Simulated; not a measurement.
# Decaying states in the gap of K2Li2SO

Wanted: the relaxed cell of K2Li2SO, its band edges and its decay constants. It is built by putting O for part of the S in the KLiS structure of space group P4/nmm, with the volume rescaled by atomic radii. The parent structure comes from the Materials Project.

Program: an electronic-structure code. Level of theory: r2SCAN DFT, plane waves, PAW files, in the first sound run; inputs show where later runs differ. Results are calculated unless marked as measured.

Most raw output is cut from this account.

The structure was built from a prototype and need not be the compound's stable phase.

## 1. Starting point

It takes space group P4mm (No. 99, tetragonal). The conventional cell has a = 4.224 Å, b = 4.224 Å, c = 6.801 Å, α = 90.00°, β = 90.00°, γ = 90.00°. Nearest to K lie 4 Li at 3.13 Å and 4 O at 3.16 Å and 2 S at 3.22 to 3.58 Å. Nearest to K lie 4 Li at 3.13 Å and 4 S at 3.16 Å and 1 O at 3.22 Å. Nearest to Li lie 2 S at 2.47 Å and 2 O at 2.47 Å. Nearest to S lie 4 Li at 2.47 Å and 6 K at 3.16 to 3.58 Å. Nearest to O lie 4 Li at 2.47 Å and 5 K at 3.16 to 3.22 Å. It derives from KLiS. O for part of the S in the KLiS structure of space group P4/nmm. Farther neighbours and most contacts between anions are not listed.

## 2. Relaxing the new crystal

The substituted atoms don't fit the parent's cell, so cell and atoms relax together. A small smearing keeps the run stable in case the gap closes on the way.

Input file input.yaml:

```yaml
crystal:
  lattice:
    - [4.2244713604, 0.0, 0.0]
    - [0.0, 4.2244713604, 0.0]
    - [0.0, 0.0, 6.8013951652]
  atoms:
    - { symbol: K, position: [0.5, 0.0, 0.66023995] }
    - { symbol: K, position: [0.0, 0.5, 0.33976005] }
    - { symbol: Li, position: [0.5, 0.5, 0.0] }
    - { symbol: Li, position: [0.0, 0.0, 0.0] }
    - { symbol: S, position: [0.5, 0.0, 0.1872725] }
    - { symbol: O, position: [0.0, 0.5, 0.8127275] }
kpoints:
  mp_grid: { grid: [6, 6, 4] }
scf:
  occupations: { method: gaussian, width: 0.03 }
hamiltonian:
  xc: r2scan
output:
  forces: true
  stress: true
relax:
  f_tol: 0.02
  max_steps: 60
  cell: {}
```

Run with:

```bash
dft run input.yaml --threads 2 --pin off --max-ram 4096MiB --backend cpu --events-out ev --progress --plain --runs-dir out
```

Wall time 98 s (2 threads of Arm Neoverse N1, shared host); peak memory 0.62 GiB; 3.2 min of CPU time.

The steps of the relaxation:

```
step  energy less that of the first step (eV)  largest force component (eV/Å)  pressure (GPa)  volume (Å³)
   1                                   0.0000                          0.7257           -3.83       121.38
   2                                  -0.4104                          0.2596           -2.11       109.70
   3                                  -0.4663                          0.3900            0.58       101.50
   4                                  -0.4821                          0.0803           -0.04       103.23
   5                                  -0.4837                          0.0286           -0.02       103.08
   6                                  -0.4841                          0.0059            0.02       102.85
  7*                                  -0.4814                          0.0059            0.02       102.85
```

Relaxation steps marked * repeat the geometry before them on a plane-wave basis chosen anew for their cell, so energy and pressure can jump there.

Forces are held to the 8 operations that the run works with; a distortion that breaks them can't arise in this run.

```
conventional cell, symmetrised  before  after   change
                         a (Å)   4.224  3.948   -6.6 %
                         b (Å)   4.224  3.948   -6.6 %
                         c (Å)   6.801  6.600   -3.0 %
              volume (Å³/atom)   20.23  17.14  -15.3 %
```

The atoms that moved most (Å, as changes of fractional coordinates times the final cell):

```
atom     dx     dy      dz  length
  K2  0.000  0.000   0.205   0.205
 Li3  0.000  0.000  -0.161   0.161
 Li4  0.000  0.000  -0.161   0.161
  K1  0.000  0.000   0.076   0.076
  O6  0.000  0.000   0.054   0.054
  S5  0.000  0.000  -0.013   0.013
```

Final coordinates:

```xyz
6
Lattice="3.9475 0.0000 0.0000 0.0000 3.9475 0.0000 0.0000 0.0000 6.6003" Properties=species:S:1:pos:R:3 pbc="T T T"
K     1.9738    0.0000    4.4333
K     0.0000    1.9738    2.4474
Li    1.9738    1.9738   -0.1608
Li    0.0000    0.0000   -0.1608
S     1.9738    0.0000    1.2228
O     0.0000    1.9738    5.4187
```

This step gave:

- free energy: -4975.3502 eV
- Fermi energy: 6.157 eV
- pressure: 0.01921 GPa

The largest force component on a free atom ends at 0.0059 eV/Å.

## 3. Band edges

The energy window and the wavevectors of the next steps follow from the band edges, so these are searched first, off the mesh as well.

Input file input.yaml:

```yaml
crystal:
  lattice:
    - [3.9475232756, 0.0, 0.0]
    - [0.0, 3.9475232756, 0.0]
    - [0.0, 0.0, 6.6003025803]
  atoms:
    - { symbol: K, position: [0.5, 0.0, 0.6716861818] }
    - { symbol: K, position: [0.0, 0.5, 0.3707960722] }
    - { symbol: Li, position: [0.5, 0.5, -0.0243620906] }
    - { symbol: Li, position: [0.0, 0.0, -0.0243620906] }
    - { symbol: S, position: [0.5, 0.0, 0.1852598252] }
    - { symbol: O, position: [0.0, 0.5, 0.820982102] }
kpoints:
  mp_grid: { grid: [6, 6, 4] }
  band_path: { path: [VBM, CBM], npoints: 30 }
scf:
  occupations: { method: fixed }
hamiltonian:
  xc: r2scan
output:
  eigenvalues: true
  write_potential: true
  write_density: true
  volumetric_format: npy
  elf: true
```

The job ended after 50 s (2 threads; peak memory 0.5 GiB).

Numbers from this step:

```yaml
fermi_energy: 4.445 eV
gap_on_the_k_mesh: 3.423 eV
gap_on_path: 3.423 eV, by band count; negative where bands overlap
direct_gap_on_path: 3.481 eV
edge_places_on_path: 0, 0.4760 1/A along the path
```

The electronic bands at the labelled points (eV, zero at the Fermi level (highest filled level under fixed occupations); v1 is the highest filled band, c1 the lowest empty one):

```
  point     v4     v3     v2     v1    c1    c2    c3    c4
    VBM  -0.99  -0.67   0.00   0.00  4.29  4.45  6.37  6.48
halfway  -0.96  -0.51  -0.03  -0.03  3.90  4.34  6.16  6.35
    CBM  -0.93  -0.33  -0.06  -0.06  3.42  4.39  5.83  6.21
```

ELF in the ac plane at fractional y = 0.000, with atoms of K and Li and S within 0.2 Å of it. It is the smooth field of the valence electrons, not physical close to the nuclei.

Ten even steps from '_' (0.06 × 1e-1) to '@' (9.74 × 1e-1), each cell a mean:
```
@@@@::__--++++++++==::__==@@
@@**______..........____::##
..__________________________
__________::==++==::________
______..==##%%%%%%**--______
______--##%%%%%%%%%%**..____
______++%%%%##**%%%%##--____
____..++%%%%##++##%%%%==____
____..++%%%%%%%%%%%%##--____
______--**%%%%%%%%%%++::____
________::++******==::______
____________......__________
________..............______
____..--==++++++++++==::____
____--++##%%%%%%%%%%##++::__
__..==##%%%%%%%%%%%%%%**--__
__::**%%%%%%######%%%%##==..
__::**%%%%##--..==%%%%%%++::
__--##%%%%**..__::##%%%%++::
__::**%%%%##==::++%%%%%%++..
____--##%%%%######%%%%##::__
++::__==%%%%%%%%%%%%##--__--
@@##..::**##%%%%%%##++..::%%
```
Columns run along a (3.9 Å), rows up along c (6.6 Å). Atoms in or near the plane, at fractional coordinates: K at (0.50, 0.67), Li at (0.00, 0.98), S at (0.50, 0.19).

Electrostatic potential energy in the ac plane at fractional y = 0.000, with atoms of K and Li and S within 0.2 Å of it. With pseudopotentials it is smooth inside the atoms' cores, unlike the true potential.

Ten even steps from '_' (-38 eV) to '@' (9 eV), each cell a mean:
```
..--**%%@@@@@@@@@@@@@@%%++::
--==##%%@@@@@@@@@@@@@@%%**==
####%%@@@@@@@@@@@@@@@@@@%%##
%%@@@@@@%%%%%%%%%%%%@@@@@@@@
@@@@@@%%%%**++==++##%%@@@@@@
@@@@@@%%**--..__..==##%%@@@@
@@@@@@%%++..______::**%%@@@@
@@@@@@%%++________::**%%@@@@
@@@@@@%%**::______--##%%@@@@
@@@@@@%%##++--::--**%%%%@@@@
@@@@@@@@%%%%##**##%%%%@@@@@@
@@@@@@@@@@@@%%%%%%@@@@@@@@@@
@@@@@@@@@@@@@@@@@@@@@@@@@@@@
@@@@@@@@@@@@@@@@@@@@@@@@@@@@
@@@@@@@@@@@@@@@@@@@@@@@@@@@@
@@@@@@@@@@%%****##%%@@@@@@@@
@@@@@@@@%%==::..::**%%@@@@@@
@@@@@@@@**::..::..--##@@@@@@
@@@@@@@@++..::--::::##@@@@@@
@@@@@@@@**::..::..--##@@@@@@
%%%%@@@@%%++::::--**%%@@@@%%
==**%%@@@@%%######%%@@@@##++
::--**@@@@@@@@@@@@@@@@%%++--
```
Columns run along a (3.9 Å; values clipped at the 3rd and 97th percentile), rows up along c (6.6 Å). Atoms in or near the plane, at fractional coordinates: K at (0.50, 0.67), Li at (0.00, 0.98), S at (0.50, 0.19).

Valence density in the ac plane at fractional y = 0.000, with atoms of K and Li and S within 0.2 Å of it. It is the smooth field of the valence electrons, not physical close to the nuclei.

Ten steps, logarithmic in the rise over the least value, from '_' (0.0 e/Å³) to '@' (7.7 e/Å³), each cell a mean:
```
@@%%==......::::::......++@@
%%**::__............__..--##
::..______..........____..::
________..::------::..______
______..--==****++==::..____
____..::==**##%%##**==..____
____..--++##%%%%%%##++::____
____..--++##%%%%%%##++::____
____..::++##%%%%%%**==::____
______..--++**##**++--..____
________::--======--..______
________....::::::..________
________............________
______....::::::::....______
____....::----------::..____
____..::--==++++++==--::..__
__..::--==++++++++++==::....
....::--++++++==++++==--::..
....::==++++==::==++++--::..
....::--++++++==++++==--::..
....::--==++++++++++==--::..
**==::::--==========--::::++
@@##--::::----------::::++%%
```
Columns run along a (3.9 Å), rows up along c (6.6 Å). Atoms in or near the plane, at fractional coordinates: K at (0.50, 0.67), Li at (0.00, 0.98), S at (0.50, 0.19).

The searched edges give 3.42 eV, as on the mesh.

## 4. Decaying states in the gap, plane (110), k-mesh 4×8×8

This step: r2SCAN DFT, plane waves, PAW files; complex bands by layer matching along the plane's normal.

The same crystal is laid in a cell whose first two vectors span the (110) plane (indices of the standard conventional cell, whose axes can be ordered otherwise than in the bulk input). At fixed energy and wavevector in the plane the solver finds all kz, real and complex. A few wavevectors are listed, (0, 0) and (-0.5, 0) in units of the plane's reciprocal vectors; the slowest state needn't be among them.

Input file input.yaml:

```yaml
crystal:
  lattice:
    - [6.60030258, 0.0, 0.0]
    - [0.0, 5.582640954, 0.0]
    - [0.0, 2.791320477, 2.791320477]
  atoms:
    - { symbol: K, position: [0.6716861818, 0.0, 0.5] }
    - { symbol: K, position: [0.3707960722, 0.5, 0.5] }
    - { symbol: Li, position: [0.9756379094, 0.5, 0.0] }
    - { symbol: Li, position: [0.9756379094, 0.0, 0.0] }
    - { symbol: S, position: [0.1852598252, 0.0, 0.5] }
    - { symbol: O, position: [0.820982102, 0.5, 0.5] }
kpoints:
  mp_grid: { grid: [4, 8, 8] }
scf:
  occupations: { method: fixed }
hamiltonian:
  xc: r2scan
output:
  eigenvalues: true
  transmission:
    leads: [[0, 0]]
    kpoints: [[0.0, 0.0], [-0.5, 0.0]]
    e_range: [-1.0, 4.42]
    de: 0.09
```

Wall time 3.6 min (2 threads); peak memory 1.5 GiB; 7.1 min of CPU time.

This step gave:

- free energy: -4975.3503 eV
- level to which the leads are filled: 1.711 eV from the Fermi level
- decay constant at the filling level, zone centre: 0.3139 Å⁻¹
- decay constant at the filling level, slowest listed point: 0.3139 Å⁻¹

K parallel (0, 0); values up to 1.5 1/Å, a degenerate pair printed once or twice; energies at which all values exceed this have no row. Table of Im kz of the slowest decaying states by energy, zero at the highest filled level on the SCF mesh:

```
energy (eV)  decay 1 (Å⁻¹)  decay 2 (Å⁻¹)  decay 3 (Å⁻¹)  decay 4 (Å⁻¹)
    -1.0000          0.191          0.235          0.435          0.508
    -0.7300          0.162          0.180          0.239          0.346
    -0.4600          0.147          0.349          0.385          0.490
    -0.2800          0.398          0.414          0.546           1.04
    -0.0100         0.0827          0.127          0.212          0.445
     0.2600          0.196          0.295          0.328          0.466
     0.5300          0.248          0.369          0.391          0.480
     0.7100          0.271          0.401          0.421          0.486
     0.9800          0.294          0.434          0.453          0.493
     1.2500          0.308          0.455          0.477          0.495
     1.5200          0.314          0.466          0.494          0.495
     1.7900          0.313          0.471          0.492          0.506
     1.9700          0.309          0.471          0.489          0.512
     2.2400          0.297          0.467          0.482          0.510
     2.5100          0.278          0.457          0.472          0.501
     2.7800          0.248          0.441          0.460          0.489
     2.9600          0.219          0.427          0.451          0.479
     3.2300          0.150          0.401          0.435          0.461
     3.5000          0.367          0.416          0.438          0.521
     3.7700          0.320          0.393          0.410          0.520
     4.0400          0.253          0.367          0.374          0.521
     4.2200          0.183          0.344          0.346          0.510
```

K parallel (-0.5, 0); values up to 1.5 1/Å, a degenerate pair printed once or twice; energies at which all values exceed this have no row. Table of Im kz of the slowest decaying states by energy, zero at the highest filled level on the SCF mesh:

```
energy (eV)  decay 1 (Å⁻¹)  decay 2 (Å⁻¹)  decay 3 (Å⁻¹)  decay 4 (Å⁻¹)
      -1.00          0.274          0.310          0.388          0.570
      -0.73         0.0607          0.337          0.395          0.471
      -0.46          0.421          0.529          0.574          0.750
      -0.19          0.471          0.609          0.678           1.05
      -0.01          0.219          0.498          0.644          0.685
       0.08          0.128          0.156          0.262          0.510
       0.35          0.251          0.295          0.344          0.540
       0.62          0.317          0.359          0.396          0.563
       0.89          0.363          0.396          0.432          0.581
       1.16          0.398          0.419          0.459          0.596
       1.43          0.426          0.431          0.479          0.608
       1.70          0.435          0.448          0.494          0.617
       1.97          0.433          0.465          0.505          0.624
       2.24          0.425          0.479          0.513          0.629
       2.51          0.412          0.489          0.518          0.633
       2.78          0.393          0.496          0.521          0.636
       3.05          0.369          0.500          0.522          0.632
       3.32          0.337          0.502          0.522          0.616
       3.59          0.296          0.499          0.523          0.597
       3.86          0.240          0.494          0.531          0.577
       4.13          0.151          0.477          0.493          0.548
       4.40          0.177          0.471          0.526          0.543
```

At the listed wavevectors the last open channel is at -0.01 eV and the next at +3.50 eV on the grid. At +1.70 eV, the grid energy nearest the filling level (the middle of the gap on the SCF mesh), the slowest state at the listed wavevectors decays with κ = 0.314 Å⁻¹, its amplitude falling by e over 3.2 Å. Through 1 nm of this crystal that state's transmission falls by exp(−2 × 0.314 Å⁻¹ × 10 Å) = 0.0019.

## 5. Decaying states in the gap, plane (001), k-mesh 6×6×4

The same for the (001) plane, at (0, 0) and (0.5, 0), to see how the decay depends on direction.

Input file input.yaml:

```yaml
crystal:
  lattice:
    - [3.947523276, 0.0, 0.0]
    - [0.0, 3.947523276, 0.0]
    - [0.0, 0.0, 6.60030258]
  atoms:
    - { symbol: K, position: [0.5, 0.0, 0.6716861818] }
    - { symbol: K, position: [0.0, 0.5, 0.3707960722] }
    - { symbol: Li, position: [0.5, 0.5, 0.9756379094] }
    - { symbol: Li, position: [0.0, 0.0, 0.9756379094] }
    - { symbol: S, position: [0.5, 0.0, 0.1852598252] }
    - { symbol: O, position: [0.0, 0.5, 0.820982102] }
kpoints:
  mp_grid: { grid: [6, 6, 4] }
scf:
  occupations: { method: fixed }
hamiltonian:
  xc: r2scan
output:
  eigenvalues: true
  transmission:
    leads: [[0, 0]]
    kpoints: [[0.0, 0.0], [0.5, 0.0]]
    e_range: [-1.0, 4.42]
    de: 0.14
```

Elapsed: 33 s, on 2 threads; peak memory 0.67 GiB.

Numbers from this step:

```yaml
free_energy: -4975.3502 eV
decay_constant_at_the_filling_level_zone_centre: 0.3105 Å⁻¹
decay_constant_at_the_filling_level_slowest_listed_point: 0.3105 Å⁻¹
```

K parallel (0, 0); values up to 1.5 1/Å, a degenerate pair printed once or twice; energies at which all values exceed this have no row. Im kz of the slowest decaying states against energy, zero at the highest filled level on the SCF mesh:

```
energy (eV)  decay 1 (Å⁻¹)  decay 2 (Å⁻¹)  decay 3 (Å⁻¹)  decay 4 (Å⁻¹)
      -1.00          0.117          0.304          0.406           1.23
      -0.58          0.411          0.467           1.19           1.26
      -0.30         0.0779          0.387          0.494           1.15
      -0.02          0.222          0.513           1.12           1.20
       0.12          0.252          0.377          0.521           1.10
       0.54          0.298          0.537          0.657           1.02
       0.96          0.316          0.544          0.871           1.09
       1.24          0.318          0.545          0.882           1.05
       1.66          0.310          0.542          0.888          0.993
       2.08          0.291          0.534          0.886          0.929
       2.36          0.271          0.526          0.881          0.883
       2.78          0.225          0.510          0.806          0.870
       3.20          0.141          0.488          0.715          0.855
       3.62          0.461          0.597          0.836           1.19
       3.90          0.440          0.488          0.822           1.16
       4.32          0.401          0.796           1.12           1.23
```

K parallel (0.5, 0); values up to 1.5 1/Å, a degenerate pair printed once or twice; energies at which all values exceed this have no row. The Im kz of the slowest decaying states by energy, zero at the highest filled level on the SCF mesh:

```
energy (eV)  decay 1 (Å⁻¹)  decay 2 (Å⁻¹)  decay 3 (Å⁻¹)  decay 4 (Å⁻¹)
      -1.00          0.248          0.409          0.685          0.757
      -0.58          0.322          0.399          0.430          0.473
      -0.30          0.453          0.595          0.711          0.772
      -0.02          0.482          0.587          0.587          0.675
       0.12          0.546          0.605          0.619          0.740
       0.54          0.516          0.641          0.671          0.810
       0.96          0.507          0.652          0.692          0.834
       1.24          0.502          0.653          0.697          0.838
       1.66          0.495          0.647          0.695          0.834
       2.08          0.485          0.634          0.686          0.820
       2.36          0.477          0.622          0.676          0.806
       2.78          0.462          0.599          0.657          0.778
       3.20          0.444          0.569          0.632          0.742
       3.62          0.421          0.529          0.603          0.695
       3.90          0.402          0.496          0.580          0.657
       4.32          0.361          0.424          0.542          0.583
```

At the listed wavevectors the last open channel is at -0.02 eV and the next at +3.48 eV on the grid. At +1.66 eV, the grid energy nearest the filling level (the middle of the gap on the SCF mesh), the slowest state at the listed wavevectors decays with κ = 0.310 Å⁻¹, its amplitude falling by e over 3.2 Å; the first such run, plane (110), gave 0.314 Å⁻¹.

(Continued in part 2 of 2.)

[Logs are printed without paths, hosts, clocks, repeated set-up lines and the standing remarks that a program may print on its own settings, such as how far it seeks lower states.]

[Hosts, paths, dates, database ids (printed as entryN), source tags and the programs' standing remarks are cut or masked in the printed files.]
